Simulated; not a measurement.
**Simulated STM of Rh(111)-c(4x2)-Bi surface alloy**

Aim: Tersoff-Hamann images and vacuum spectra of Rh(111)-c(4x2)-Bi surface alloy.

Main program and level: unnamed code; plane-wave DFT, LDA, built-in PAW, in the first sound run; inputs show where later runs differ.

## 1. The structure

The cell holds 16 atoms: 15 Rh and 1 Bi. Its edges and angles: a = 5.374 Å, b = 4.654 Å, c = 23.978 Å, α = 90.0°, β = 90.0°, γ = 90.0°. Vacuum lies along c.

## 2. Relaxation

The structure is relaxed first, because levels and dipoles at a surface follow the positions of the outer atoms.

Contents of input.yaml:

```yaml
crystal:
  lattice:
    - [5.374011537, 0.0, 0.0]
    - [0.0, 4.6540305113, 0.0]
    - [0.0, 0.0, 23.9777930688]
  atoms:
    - { symbol: Rh, position: [0.0, 0.0, 0.3544946766] }
    - { symbol: Rh, position: [0.25, 0.5, 0.3544946766] }
    - { symbol: Rh, position: [0.5, 0.0, 0.3544946766] }
    - { symbol: Rh, position: [0.75, 0.5, 0.3544946766] }
    - { symbol: Rh, position: [0.0, 0.66666667, 0.4459931317] }
    - { symbol: Rh, position: [0.25, 0.16666667, 0.4459931317] }
    - { symbol: Rh, position: [0.5, 0.66666667, 0.4459931317] }
    - { symbol: Rh, position: [0.75, 0.16666667, 0.4459931317] }
    - { symbol: Rh, position: [0.0, 0.33333333, 0.5374915869] }
    - { symbol: Rh, position: [0.25, 0.83333333, 0.5374915869] }
    - { symbol: Rh, position: [0.5, 0.33333333, 0.5374915869] }
    - { symbol: Rh, position: [0.75, 0.83333333, 0.5374915869] }
    - { symbol: Rh, position: [0.0, 0.0, 0.628990042] }
    - { symbol: Rh, position: [0.25, 0.5, 0.628990042] }
    - { symbol: Rh, position: [0.5, 0.0, 0.628990042] }
    - { symbol: Bi, position: [0.75, 0.5, 0.6455053234] }
kpoints:
  mp_grid: { grid: [5, 6, 1] }
hamiltonian:
  xc: lda
scf:
  occupations: { method: fermi_dirac, width: 0.1 }
  convergence: { dr2_threshold: 1.0e-08 }
efield:
  axis: 3
  dipole_correction: true
  ramp_position: 0.97
  ramp_width: 0.06
relax:
  f_tol: 0.015
  max_steps: 90
  constraints: [{ sites: [0, 1, 2, 3, 4, 5, 6, 7] }]
output:
  write_potential: true
  write_density: true
  volumetric_format: npy
```

Command:

```bash
dft run input.yaml --threads 4 --pin off --max-ram 6144MiB --backend cpu --events-out ev --progress --plain --runs-dir out
```

Numbers of over 12 decimals in the logs are rounded to 6 here.

Log:

```text
Engine: dft, aarch64-unknown-linux-gnu
Pseudopotentials: kind: paw
Pseudopotential: Rh, paw, valence charge 17, recommended cutoff 420 eV (normal), Rh.paw
Pseudopotential: Bi, paw, valence charge 15, recommended cutoff 420 eV (normal), Bi.paw
Functional definition: SPW92
  exchange = slater_x
  correlation = pw_c
Crystal: 16 atoms, lattice volume = 599.704 Å³
Basis set: ecut = 420 eV, 11667 PW (Γ)
Bands: 162, of which v1, the nominal top of the filled ones, is band 135 counted from 1 (134 counted from 0)
Symmetry: 2 space group operations
Space group: Pm (ITA 6), of the structure as read, at distance tolerance 8.4e-5 Å
k-points: 12 of 30 (time reversal used)
Non-local potential: Rh, projectors of the file, l = 0: 3, l = 1: 2, l = 2: 2, l = 3: 1
Non-local potential: Bi, projectors of the file, l = 0: 2, l = 1: 2, l = 2: 2, l = 3: 2
PAW form: soft (Blöchl's): semilocal exchange-correlation on the pseudo side does not see the compensation charge
PAW frozen core: Rh, regenerated for the run's functional, and the local potential with it (the file was generated under x = pbe(κ = 0.804, μ = 0.219515), c = pbe(β = 0.066725))
PAW frozen core: Bi, regenerated for the run's functional, and the local potential with it (the file was generated under x = pbe(κ = 0.804, μ = 0.219515), c = pbe(β = 0.066725))
PAW one-centre angular grid: Rh, 590 points (default); XC on 64 Gauss nodes
PAW one-centre angular grid: Bi, 590 points (default); XC on 64 Gauss nodes
Initial density: superposition of atomic densities (neutral atoms: chi_scale 0, normalization atom), corrected by the library's trained network
Initial wavefunctions: pseudopotential atomic-orbital guess
Functional: x = slater, c = lda
SCF iter   1: F=—  HF=-106259.325839 eV  |F-HF|=—  |Δ(HF+E_count)|=         —  Δρ=1.74e-2  dr2=2.27e1  ethr=1.77e-3  p=0.167 e·Å  D=5.04e-2 V/Å  ΔV_dip=-1.21 eV  dr2_dipole=9.68e0  V_vac-E_F(+/−)=4.13/5.34 eV  ⟨swp⟩=8.2  Hψ=9176  notcnv=0  defer=42
efield: sawtooth ramp at fractional position 0.9700 (set: `efield.ramp_position`, or a place that a band, a saddle search or an elastic batch's reference lends), width 0.0600; the density the first Hamiltonian is built on has a dipole p = 0.167 e·Å; the dipole correction subtracts the counter field D = 5.04e-2 V/Å, which shifts the + side's vacuum level by -1.21 eV against the − side's; the planar-averaged density in the ramp window peaks in size at 1.1e-5 e/Å³
preconditioner: auto → LDOS  [metal: Δε(μ)=0.010 eV  Ē_g=6.907 eV  σ=0.100 eV  W_gap=0.02  n_scr=136 (ndim 8)  ℏωp=18.6 eV  f_vac=0.571  D(μ)=25.02/eV (n_scr^D=196)  β→1.0]
SCF iter   2: F=—  HF=-106259.095767 eV  |F-HF|=—  |Δ(HF+E_count)|=   2.30e-1  Δρ=7.86e-3  dr2=3.47e-1  ethr=1.77e-3  p=0.107 e·Å  D=3.23e-2 V/Å  ΔV_dip=-0.78 eV  dr2_dipole=3.65e-2  V_vac-E_F(+/−)=4.76/5.54 eV  ⟨swp⟩=2.2  Hψ=2382  notcnv=0  defer=58
SCF iter   3: F=—  HF=-106259.042549 eV  |F-HF|=—  |Δ(HF+E_count)|=   5.32e-2  Δρ=2.89e-3  dr2=4.79e-2  ethr=1.28e-4  p=0.111 e·Å  D=3.35e-2 V/Å  ΔV_dip=-0.80 eV  dr2_dipole=1.44e-4  V_vac-E_F(+/−)=4.73/5.53 eV  ⟨swp⟩=3.3  Hψ=4558  notcnv=0  defer=58
SCF iter   4: F=—  HF=-106259.031691 eV  |F-HF|=—  |Δ(HF+E_count)|=   1.09e-2  Δρ=5.95e-4  dr2=6.90e-3  ethr=1.78e-5  p=0.107 e·Å  D=3.24e-2 V/Å  ΔV_dip=-0.78 eV  dr2_dipole=3.54e-4  V_vac-E_F(+/−)=4.75/5.52 eV  ⟨swp⟩=2.1  Hψ=3353  notcnv=0  defer=55
SCF iter   5: F=—  HF=-106259.031491 eV  |F-HF|=—  |Δ(HF+E_count)|=   2.01e-4  Δρ=2.76e-4  dr2=9.30e-4  ethr=2.55e-6  p=0.106 e·Å  D=3.21e-2 V/Å  ΔV_dip=-0.77 eV  dr2_dipole=2.71e-5  V_vac-E_F(+/−)=4.76/5.53 eV  ⟨swp⟩=2.0  Hψ=2693  notcnv=0  defer=55
SCF iter   6: F=—  HF=-106259.031665 eV  |F-HF|=—  |Δ(HF+E_count)|=   1.75e-4  Δρ=9.35e-5  dr2=1.31e-4  ethr=3.45e-7  p=0.105 e·Å  D=3.16e-2 V/Å  ΔV_dip=-0.76 eV  dr2_dipole=9.03e-6  V_vac-E_F(+/−)=4.78/5.54 eV  ⟨swp⟩=1.9  Hψ=2549  notcnv=0  defer=55
SCF iter   7: F=—  HF=-106259.031680 eV  |F-HF|=—  |Δ(HF+E_count)|=   1.50e-5  Δρ=3.69e-5  dr2=1.36e-5  ethr=4.83e-8  p=0.104 e·Å  D=3.15e-2 V/Å  ΔV_dip=-0.76 eV  dr2_dipole=1.59e-6  V_vac-E_F(+/−)=4.78/5.54 eV  ⟨swp⟩=1.5  Hψ=2096  notcnv=0  defer=55
SCF iter   8: F=—  HF=-106259.033021 eV  |F-HF|=—  |Δ(HF+E_count)|=   1.34e-3  Δρ=1.40e-5  dr2=1.25e-6  ethr=5.05e-9  p=0.104 e·Å  D=3.15e-2 V/Å  ΔV_dip=-0.76 eV  dr2_dipole=4.28e-8  V_vac-E_F(+/−)=4.78/5.54 eV  ⟨swp⟩=2.2  Hψ=2853  notcnv=0  defer=58
SCF iter   9: F=—  HF=-106259.033024 eV  |F-HF|=—  |Δ(HF+E_count)|=   3.66e-6  Δρ=6.27e-6  dr2=4.58e-7  ethr=4.65e-10  p=0.104 e·Å  D=3.15e-2 V/Å  ΔV_dip=-0.76 eV  dr2_dipole=5.66e-9  V_vac-E_F(+/−)=4.78/5.54 eV  ⟨swp⟩=2.9  Hψ=3817  notcnv=0  defer=58
SCF iter  10: F=—  HF=-106259.033025 eV  |F-HF|=—  |Δ(HF+E_count)|=   1.79e-7  Δρ=2.26e-6  dr2=5.43e-8  ethr=1.70e-10  p=0.104 e·Å  D=3.15e-2 V/Å  ΔV_dip=-0.76 eV  dr2_dipole=1.93e-10  V_vac-E_F(+/−)=4.78/5.54 eV  ⟨swp⟩=2.2  Hψ=2759  notcnv=0  defer=58
SCF iter  11: F=—  HF=-106259.033025 eV  |F-HF|=—  |Δ(HF+E_count)|=   4.80e-8  Δρ=9.50e-7  dr2=1.05e-8  ethr=3.70e-12  p=0.104 e·Å  D=3.15e-2 V/Å  ΔV_dip=-0.76 eV  dr2_dipole=5.94e-11  V_vac-E_F(+/−)=4.78/5.54 eV  ⟨swp⟩=10.8  Hψ=15030  notcnv=0
SCF iter  12: F=-106259.033025 eV  HF=-106259.033025 eV  |F-HF|=1.80e-9  |Δ(HF+E_count)|=   2.02e-9  Δρ=3.40e-7  dr2=1.17e-9  ethr=3.70e-12  p=0.104 e·Å  D=3.15e-2 V/Å  ΔV_dip=-0.76 eV  dr2_dipole=6.18e-11  V_vac-E_F(+/−)=4.78/5.54 eV  ⟨swp⟩=9.7  Hψ=13122  notcnv=0
SCF 1 converged in 12 iterations: F = -106259.033025 eV  dr2 = 1.17e-9
  greatest PAW one-centre occupation: 1.000 electrons in one spin orbital (limit 2), on the Rh atom at site 9 (counted from 0), in its partial waves of l = 0
relax step   1: F+E_penalty+E_count = -106259.03302470 eV  Δ(F+E_penalty+E_count) = +0.000e0 eV  max|allowed force component| = 9.838e-1 eV/Å  Δτ_max = 0.0000 Å  (12 SCF iters, accepted)
Initial density: handed on by an earlier stage of this run
Initial wavefunctions: those handed on with the density
SCF iter   1: F=—  HF=-106259.465601 eV  |F-HF|=—  |Δ(HF+E_count)|=         —  Δρ=1.73e-2  dr2=9.34e0  ethr=3.10e-3  p=0.104 e·Å  D=3.15e-2 V/Å  ΔV_dip=-0.76 eV  dr2_dipole=3.29e0  V_vac-E_F(+/−)=4.75/5.50 eV  ⟨swp⟩=5.4  Hψ=4802  notcnv=0  defer=31
[...]
SCF 3 converged in 10 iterations: F = -106259.279437 eV  dr2 = 1.21e-9
relax step   3: F+E_penalty+E_count = -106259.27943745 eV  Δ(F+E_penalty+E_count) = -2.033e-2 eV  max|allowed force component| = 1.002e-1 eV/Å  Δτ_max = 0.1097 Å  (10 SCF iters, accepted)
[...]
relax step   4: F+E_penalty+E_count = -106259.28104932 eV  Δ(F+E_penalty+E_count) = -1.612e-3 eV  max|allowed force component| = 2.039e-2 eV/Å  Δτ_max = 0.0175 Å  (8 SCF iters, accepted)
SCF iter   1: F=—  HF=-106259.279914 eV  |F-HF|=—  |Δ(HF+E_count)|=         —  Δρ=2.57e-4  dr2=1.08e-3  ethr=8.82e-7  p=0.125 e·Å  D=3.77e-2 V/Å  ΔV_dip=-0.90 eV  dr2_dipole=3.21e-4  V_vac-E_F(+/−)=4.62/5.53 eV  ⟨swp⟩=2.9  Hψ=3965  notcnv=0  defer=61
efield: sawtooth ramp at fractional position 0.9700 (set: `efield.ramp_position`, or a place that a band, a saddle search or an elastic batch's reference lends), width 0.0600; the density the first Hamiltonian is built on has a dipole p = 0.125 e·Å; the dipole correction subtracts the counter field D = 3.77e-2 V/Å, which shifts the + side's vacuum level by -0.90 eV against the − side's; the planar-averaged density in the ramp window peaks in size at 1.5e-6 e/Å³
preconditioner: auto → LDOS  [metal: Δε(μ)=0.008 eV  Ē_g=6.966 eV  σ=0.100 eV  W_gap=0.02  n_scr=136 (ndim 8)  ℏωp=18.6 eV  f_vac=0.572  D(μ)=24.74/eV (n_scr^D=196)  β→1.0]
SCF iter   2: F=—  HF=-106259.279878 eV  |F-HF|=—  |Δ(HF+E_count)|=   3.56e-5  Δρ=8.83e-5  dr2=5.26e-5  ethr=4.01e-7  p=0.125 e·Å  D=3.78e-2 V/Å  ΔV_dip=-0.91 eV  dr2_dipole=4.36e-6  V_vac-E_F(+/−)=4.62/5.53 eV  ⟨swp⟩=1.5  Hψ=2364  notcnv=0  defer=61
SCF iter   3: F=—  HF=-106259.279886 eV  |F-HF|=—  |Δ(HF+E_count)|=   7.55e-6  Δρ=5.13e-5  dr2=1.66e-5  ethr=1.95e-8  p=0.126 e·Å  D=3.79e-2 V/Å  ΔV_dip=-0.91 eV  dr2_dipole=1.22e-6  V_vac-E_F(+/−)=4.62/5.53 eV  ⟨swp⟩=2.6  Hψ=3572  notcnv=0  defer=61
SCF iter   4: F=—  HF=-106259.281193 eV  |F-HF|=—  |Δ(HF+E_count)|=   1.31e-3  Δρ=9.40e-6  dr2=1.29e-6  ethr=6.16e-9  p=0.126 e·Å  D=3.79e-2 V/Å  ΔV_dip=-0.91 eV  dr2_dipole=1.97e-8  V_vac-E_F(+/−)=4.62/5.53 eV  ⟨swp⟩=2.5  Hψ=3406  notcnv=0  defer=61
SCF iter   5: F=—  HF=-106259.281194 eV  |F-HF|=—  |Δ(HF+E_count)|=   9.70e-8  Δρ=3.55e-6  dr2=1.57e-7  ethr=4.77e-10  p=0.126 e·Å  D=3.79e-2 V/Å  ΔV_dip=-0.91 eV  dr2_dipole=6.49e-9  V_vac-E_F(+/−)=4.62/5.53 eV  ⟨swp⟩=2.8  Hψ=3224  notcnv=0  defer=61
SCF iter   6: F=—  HF=-106259.281194 eV  |F-HF|=—  |Δ(HF+E_count)|=   9.57e-8  Δρ=1.43e-6  dr2=1.63e-8  ethr=5.83e-11  p=0.126 e·Å  D=3.79e-2 V/Å  ΔV_dip=-0.91 eV  dr2_dipole=1.77e-10  V_vac-E_F(+/−)=4.62/5.53 eV  ⟨swp⟩=2.1  Hψ=2763  notcnv=0  defer=61
SCF iter   7: F=-106259.281194 eV  HF=-106259.281194 eV  |F-HF|=0.00e0  |Δ(HF+E_count)|=   3.07e-9  Δρ=5.12e-7  dr2=2.23e-9  ethr=3.70e-12  p=0.126 e·Å  D=3.79e-2 V/Å  ΔV_dip=-0.91 eV  dr2_dipole=3.28e-13  V_vac-E_F(+/−)=4.62/5.53 eV  ⟨swp⟩=10.8  Hψ=14753  notcnv=0
SCF 5 converged in 7 iterations: F = -106259.281194 eV  dr2 = 2.23e-9
relax step   5: F+E_penalty+E_count = -106259.28119368 eV  Δ(F+E_penalty+E_count) = -1.444e-4 eV  max|allowed force component| = 6.883e-3 eV/Å  Δτ_max = 0.0067 Å  (7 SCF iters, accepted)
NSCF: frozen V_eff on 12 k-points
the band table was solved once a step of the walk had ended and its energy, with any forces and stress, was formed, with the checks that follow a solve (8528 applications of the Hamiltonian). They found nothing against the state; the energy, forces and stress were not computed again (output.eigenvalues in the input reference)
WARN: The output density's exchange-correlation potential varies sharply where the density is thin. Do not read a vacuum level from v_tot or v_xc, or from such a field of the output density. On a cell that repeats whose density bears no net charge and no dipole along the vacuum's axis use v_es (v_loc + v_h of the components); under efield.dipole_correction with no amplitude use v_es + v_field, which holds any externa [...]
SCF converged after 7 iterations
Free energy (F): -106259.281194 eV
Harris-Foulkes:  -106259.281194 eV  (|F-HF|=0.00e0)
Internal energy: -106258.471846 eV  (E = F + TS)
E sigma→0 (E₀):  -106258.876520 eV
Entropy (-TS):   -0.809347 eV (-50.584 meV/atom)
Fermi energy:    5.095539 eV
Dipole field:    D = 0.037887 V/Å  (p = 0.125565 e·Å, saw-weighted, corrected)
Work function:   Φ+ = 4.6182 eV   Φ− = 5.5267 eV
Levels:          The Fermi level and band energies are counted from a zero that moves with the ramp; work functions are not
--- Per-component energies (eV) ---
  E_band       = -5812.635404
  E_kinetic    = 8905.441222
  E_local      = -461582.939328  (includes V_loc(G=0)·N_el)
  E_nonlocal   = 5983.237918
  E_hartree    = 224798.496550
  E_xc         = -3451.605504
  E_vxc        = -4306.620984  (∫ρ·V_xc dr)
  E_paw        = -62318.140572  (= ΣΔE_a)
  E_vpaw       = -4411.246152  (= ΣTr[D̂ρ^β])
  E_aug_tail   = 0.010657  (compensation charges beyond the density's cutoff)
  E_efield     = 0.002379  (sawtooth field / dipole correction)
  E_vefield    = 2.488887  (∫n·V_field dr)
  E_ewald      = 181397.692485
  E_core_change = 9.332348  (= ΣΔE_core)
  E_smearing   = -0.809347  (= −TS)
  E_closure    = -0.000000  (closes the sum)
  Σ components = -106259.281194   (vs F -106259.281194, Δ=0.00e0)
--- Forces (eV/Å), atoms counted from 1 ---
  atom   1  Rh     0.01274850     0.01336043     0.68897305
  atom   2  Rh     0.00000000    -0.00593786     0.65498288
  atom   3  Rh    -0.01274850     0.01336043     0.68897305
  atom   4  Rh     0.00000000    -0.02132426     0.76044215
  atom   5  Rh    -0.04220822    -0.03496634    -0.60416552
  atom   6  Rh    -0.00000000     0.04443553    -0.89776119
  atom   7  Rh     0.04220822    -0.03496634    -0.60416552
  atom   8  Rh    -0.00000000     0.02063082    -0.68442669
  atom   9  Rh     0.00014943     0.00089826     0.00178119
  atom  10  Rh     0.00000000     0.00159008     0.00151545
  atom  11  Rh    -0.00014943     0.00089826     0.00178119
  atom  12  Rh     0.00000000     0.00001360     0.00057497
  atom  13  Rh    -0.00073193     0.00082882    -0.00236577
  atom  14  Rh     0.00000000    -0.00079091    -0.00688316
  atom  15  Rh     0.00073193     0.00082882    -0.00236577
  atom  16  Bi    -0.00000000     0.00090418     0.00320888
  max |Σ_I F_I| component: 2.36e-4 eV/Å
--- Band table (eV; the first three rows and the last of 12) ---
  k-point 0: bands = [... 131 lower, 4.9062, 5.0484, 5.2395, 5.3224, 5.4056, 5.5356, 5.5883, 5.6608, ... 23 higher]
  k-point 1: bands = [... 131 lower, 4.8791, 4.9097, 5.1781, 5.2699, 5.3190, 5.3654, 5.4506, 5.4786, ... 23 higher]
  k-point 2: bands = [... 131 lower, 4.9734, 5.0588, 5.1217, 5.2286, 5.2604, 5.3197, 5.3794, 5.4527, ... 23 higher]
  k-point 11: bands = [... 131 lower, 4.8121, 4.9960, 5.0375, 5.1031, 5.1438, 5.1857, 5.3045, 5.3290, ... 23 higher]
--- Relaxed structure (5 steps of the walk, 5 accepted, 0 SCFs on fresh bases) ---
  F+E_penalty+E_count = -106259.28119368 eV   max|allowed force component| = 6.883e-3 eV/Å
  atoms:
    - { symbol: Rh, position: [0.0, 0.0, 0.354495] }
    - { symbol: Rh, position: [0.25, 0.500000, 0.354495] }
    - { symbol: Rh, position: [0.5, 0.0, 0.354495] }
    - { symbol: Rh, position: [0.75, 0.500000, 0.354495] }
    - { symbol: Rh, position: [0.0, 0.66666667, 0.445993] }
    - { symbol: Rh, position: [0.25, 0.166667, 0.445993] }
    - { symbol: Rh, position: [0.5, 0.66666667, 0.445993] }
    - { symbol: Rh, position: [0.75, 0.166667, 0.445993] }
    - { symbol: Rh, position: [-0.00173355, 0.331835, 0.534047] }
    - { symbol: Rh, position: [0.25, 0.834799, 0.533731] }
    - { symbol: Rh, position: [0.501734, 0.331835, 0.534047] }
    - { symbol: Rh, position: [0.75, 0.829393, 0.535050] }
    - { symbol: Rh, position: [0.00912073, 0.00160488, 0.622699] }
    - { symbol: Rh, position: [0.25, 0.506087, 0.623308] }
    - { symbol: Rh, position: [0.490879, 0.00160488, 0.622699] }
    - { symbol: Bi, position: [0.75, 0.503056, 0.649165] }
```

Elapsed: 2.9 min, on 4 threads of Arm Neoverse V2, shared host; peak memory 2.3 GiB.

Relaxation path:

```
step  energy less that of the first step (eV)  largest force component (eV/Å)
   1                                   0.0000                          0.9838
   2                                  -0.2261                          0.2263
   3                                  -0.2464                          0.1002
   4                                  -0.2480                          0.0204
   5                                  -0.2482                          0.0069
```

The run keeps the 2 symmetry operations that it works with, so distortions that break them were not tested.

The atoms that moved most (Å):

```
atom      dx      dy      dz  length
Rh15  -0.049   0.007  -0.151   0.159
Rh13   0.049   0.007  -0.151   0.159
Rh14   0.000   0.028  -0.136   0.139
Rh10   0.000   0.007  -0.090   0.090
Bi16   0.000   0.014   0.088   0.089
Rh11   0.009  -0.007  -0.083   0.083
 Rh9  -0.009  -0.007  -0.083   0.083
Rh12   0.000  -0.018  -0.059   0.061
```

Numbers from this step:

```
energy at zero smearing        : -106258.8765 eV
work function, upper face      : 4.618 eV
work function, lower face      : 5.527 eV
dipole along the normal        : 0.1256 e·Å
step between the vacuum levels : -0.9085 eV
```

The relaxation took 5 steps and lowered the energy by 0.25 eV; the largest force on the free atoms ends at 0.0069 eV/Å.

The work function of the upper face is 4.62 eV.

(Continued in part 2 of 3.)

[Logs are printed without paths, hosts, clocks, repeated set-up lines and the standing remarks that a program may print on its own settings, such as how far it seeks lower states.]

[Hosts, paths, dates, database ids (printed as entryN), source tags and the programs' standing remarks are cut or masked in the printed files.]
